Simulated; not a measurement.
**Ionisation potential and electron affinity of WS2 (2H monolayer)**

Wanted: ionisation potential and electron affinity of WS2 (2H monolayer) from density functionals and G0W0.

Main program and level: unnamed code; density functionals and G0W0, plane waves, PAW, Coulomb interaction cut off across the vacuum.

This is a report of a sequence of runs, with most program output left out.

### 1. The starting structure

The cell holds 3 atoms: 1 W and 2 S. Cell: a = 3.124 Å, b = 3.124 Å, c = 29.500 Å, α = 90.0°, β = 90.0°, γ = 120.0°. Vacuum lies along c.

The structure was relaxed with PBEsol-D3(BJ). The runs that relaxed it are not among those shown. Spin-orbit coupling is left out unless a step names it. The default PAW set here is soft_1. Its files were made with PBE; for other functionals the partial waves and projectors stay those of PBE. The Coulomb interaction is cut off across the vacuum.

### 2. PBEsol, 9×9×1 mesh

Levels along a band path, at the cheap level, show where the edges lie and whether the meshes to come will hold them.

This step: DFT, PBEsol, plane waves, PAW.

Input file input.yaml:

```yaml
crystal:
  lattice:
    - [3.1238732763, 0.0, 0.0]
    - [-1.5619366381, 2.7053536155, 0.0]
    - [0.0, 0.0, 29.5]
  atoms:
    - { symbol: W, position: [0.3333333333, 0.6666666667, 0.5] }
    - { symbol: S, position: [0.6666666667, 0.3333333333, 0.5533090609] }
    - { symbol: S, position: [0.6666666667, 0.3333333333, 0.4466909391] }
  periodic: [true, true, false]
kpoints:
  mp_grid: { grid: [9, 9, 1] }
  band_path:
    path:
      - [0, 0, 0]
      - [0.5, 0, 0]
      - [0.3333333333333, 0.3333333333333, 0]
      - [0, 0, 0]
    npoints: 10
hamiltonian:
  xc: pbesol
  pseudopotentials: { kind: paw, paw: { folder: "./paw" } }
scf:
  occupations: { method: fermi_dirac, width: 0.02 }
  n_extra_bands: 5
output:
  eigenvalues: true
  write_density: true
  write_potential: true
  elf: true
  volumetric_format: npy
```

Run with:

```console
> dft run input.yaml --threads 3 --pin off --max-ram 92160MiB --backend cuda --events-out ev --progress --plain --runs-dir out --devices 1 --max-vram 13GiB
```

Elapsed: 18 s, on 1 × NVIDIA H100 80GB HBM3 (shared by 6 runs) with 3 threads of AMD EPYC 7R13 (Zen 3), shared host; peak memory 0.93 GiB; 4.4 s of CPU time.

This step gave:

| Property | Result |
| --- | --- |
| filled bands | 13 |
| gap | 1.990 eV |
| valence top at | K |
| conduction bottom at | k = (0.167, 0.167, 0.000) |
| least direct gap | 2.036 eV |
| cell height | 29.5 Å |
| thickness between outer atoms | 3.145 Å |
| ionisation potential (top face) | 5.711 eV |
| electron affinity (top face) | 3.721 eV |

The gap is indirect, with the least direct gap 0.05 eV higher.

Planar mean of the electrostatic potential energy against height above the sheet's middle:

```
height above the sheet's middle (Å)  planar mean of the electrostatic potential energy (eV)
                               -5.0                                                -0.00140
                               -4.5                                                -0.00584
                               -4.0                                                 -0.0255
                               -3.5                                                  -0.121
                               -3.0                                                  -0.586
                               -2.5                                                   -2.85
                               -2.0                                                   -11.2
                               -1.5                                                   -14.8
                               -1.0                                                   -13.0
                               -0.5                                                   -17.0
                                0.0                                                   -20.9
                                0.5                                                   -17.0
                                1.0                                                   -13.0
                                1.5                                                   -14.8
                                2.0                                                   -11.2
                                2.5                                                   -2.85
                                3.0                                                  -0.586
                                3.5                                                  -0.121
                                4.0                                                 -0.0255
                                4.5                                                -0.00584
                                5.0                                                -0.00140
```

### 3. HSE06, 9×9×1 mesh

HSE06 mixes in a quarter of exact exchange at short range. Exchange couples all pairs of k points, which makes a full band path dear, so levels are read on the mesh and at chosen points.

This step: DFT, HSE06, plane waves, PAW.

input.yaml, the sections that differ from step 2:

```yaml
kpoints:
  mp_grid: { grid: [9, 9, 1] }
  band_path:
    path:
      - [0.0, 0.0, 0.0]
      - [0.5, 0.0, 0.0]
      - [0.3333333333, 0.3333333333, 0.0]
      - [0.1666666667, 0.1666666667, 0.0]
    npoints: 1
hamiltonian:
  xc: hse06
  pseudopotentials: { kind: paw, paw: { folder: "./paw" } }
scf:
  occupations: { method: fixed }
  n_extra_bands: 5
# crystal, output: as in step 2
```

Wall time 26 s (1 × NVIDIA H100 80GB HBM3 (shared by 6 runs) with 3 threads); peak memory 1.5 GiB.

Numbers from this step:

```yaml
gap: 2.562 eV
valence_top_at: K
conduction_bottom_at: K
least_direct_gap: 2.562 eV
cell_height: 29.5 Å
thickness_between_outer_atoms: 3.145 Å
ionisation_potential_top_face: 6.068 eV
electron_affinity_top_face: 3.506 eV
exact_exchange_fraction: 0.25
```

The gap stands +0.57 eV against PBEsol, and the conduction bottom moves to (0.333, 0.333, 0.000).

### 4. G0W0@PBEsol, 213 bands, 9×9×1 mesh

Now the one-shot GW correction: screening in the RPA, then the self-energy of the levels asked for.

This step: G0W0 on PBEsol, plane waves, PAW.

Input file input.yaml:

```yaml
crystal:
  lattice:
    - [3.1238732763, 0.0, 0.0]
    - [-1.5619366381, 2.7053536155, 0.0]
    - [0.0, 0.0, 29.5]
  atoms:
    - { symbol: W, position: [0.3333333333, 0.6666666667, 0.5] }
    - { symbol: S, position: [0.6666666667, 0.3333333333, 0.5533090609] }
    - { symbol: S, position: [0.6666666667, 0.3333333333, 0.4466909391] }
  periodic: [true, true, false]
kpoints:
  mp_grid: { grid: [9, 9, 1] }
hamiltonian:
  xc: pbesol
  pseudopotentials: { kind: paw, paw: { folder: "./paw" } }
scf:
  occupations: { method: fixed }
gw:
  n_empty_bands: 200
  ecut_chi: 50
  qp_bands: [v2, c2]
  qp_kpoints: band_edges
  screening: { model: contour_deformation }
```

Elapsed: 23 s, on 1 × NVIDIA H100 80GB HBM3 (shared by 6 runs) with 3 threads; peak memory 1.4 GiB.

This step gave:

* bands summed: 213
* plane waves in the screening matrix: 197
* G0W0 gap on the mesh: 2.833 eV
* k of the valence top: 0.3333, 0.3333, 0
* k of the conduction bottom: 0.1111, 0.2222, 0
* starting gap on the mesh: 2.036 eV
* least direct G0W0 gap on the computed points: 2.922 eV

The gap on the mesh goes from 2.04 eV to 2.83 eV, a correction of +0.80 eV, though a band edge has moved to another state. The start differs from the 1.99 eV found before because this mesh misses an edge.

### 5. G0W0@PBEsol, 496 bands, 9×9×1 mesh

Another rung: the empty bands reach about as high as the screening cutoff, so the two stay in balance.

input.yaml, as its differences from that of step 4:

```diff
@@ -17,5 +17,6 @@
   occupations: { method: fixed }
+  convergence: { dr2_threshold: 1.0e-10 }
 gw:
-  n_empty_bands: 200
-  ecut_chi: 50
+  n_empty_bands: 483
+  ecut_chi: 90.0
   qp_bands: [v2, c2]
```

It took 58 s on 1 × NVIDIA H100 80GB HBM3 (shared by 6 runs) with 3 threads; peak memory 2.1 GiB; 65 s of CPU time.

Numbers from this step:

| Item | Value |
| --- | --- |
| bands summed | 496 |
| plane waves in the screening matrix | 519 |
| G0W0 gap on the mesh | 2.861 eV |
| k of the valence top | 0.3333, 0.3333, 0 |
| k of the conduction bottom | 0.1111, 0.2222, 0 |
| starting gap on the mesh | 2.036 eV |
| least direct G0W0 gap on the computed points | 2.902 eV |

Against the run with 9×9×1 mesh, 200 empty bands, screening to 50 eV, the gap moves by +0.03 eV.

### 6. Edges on one scale

Energies in eV below the vacuum level of the top face. Times are wall times on 1 × NVIDIA H100 80GB HBM3 (shared by 6 runs) with 3 threads of AMD EPYC 7R13 (Zen 3), shared host, good to a factor of about two.

```
                 level   mesh  ionisation potential  electron affinity  difference  time
                PBEsol  9×9×1                  5.71               3.72        1.99  18 s
                 HSE06  9×9×1                  6.07               3.51        2.56  26 s
G0W0@PBEsol, 213 bands  9×9×1                  5.61               2.78        2.83  23 s
G0W0@PBEsol, 496 bands  9×9×1                  5.90               3.04        2.86  58 s
```

### 7. Results

| Item | Value |
| --- | --- |
| PBEsol | IP 5.71 eV, EA 3.72 eV |
| HSE06 | IP 6.07 eV, EA 3.51 eV |
| G0W0@PBEsol, 496 bands (short of the band limit) | IP 5.90 eV, EA 3.04 eV |
| estimated G0W0 limit | IP 6.11 eV, EA 3.23 eV |
| known limits | not at the basis limit; coarse mesh for a sheet; no spin-orbit coupling |

What this shows: From 213 to 496 bands the ionisation potential grows by +0.28 eV while the gap changes by +0.03 eV. A line in one over the bands estimates limits of 6.11 eV and 3.23 eV. The 9×9×1 mesh misses a band edge: over a band path and the mesh of a run apart the PBEsol gap is 1.99 eV, so the G0W0 gap over the zone may lie about 0.05 eV below its value on the mesh. Absolute G0W0 levels, the valence edge above all, usually converge more slowly with bands than the gap, and all values hold for this one mesh. The mesh in the plane is coarse for a sheet; gap and any exciton binding can still move on denser ones. The many-body steps are scalar-relativistic: spin-orbit coupling is not in them.

[Paths, hosts, dates, memory and timing lines, banners, echoed tables and standing remarks are left out of the program output.]

[Logs are printed without paths, hosts, clocks, repeated set-up lines and the standing remarks that a program may print on its own settings, such as how far it seeks lower states.]

[Runs of the session that timed out or met a known fault of the program may be left out.]

[Cells called generated may have been cut or substituted from an entry of the Crystallography Open Database or the Materials Project.]

[Hosts, paths, dates, database ids (printed as entryN), source tags and the programs' standing remarks are cut or masked in the printed files.]
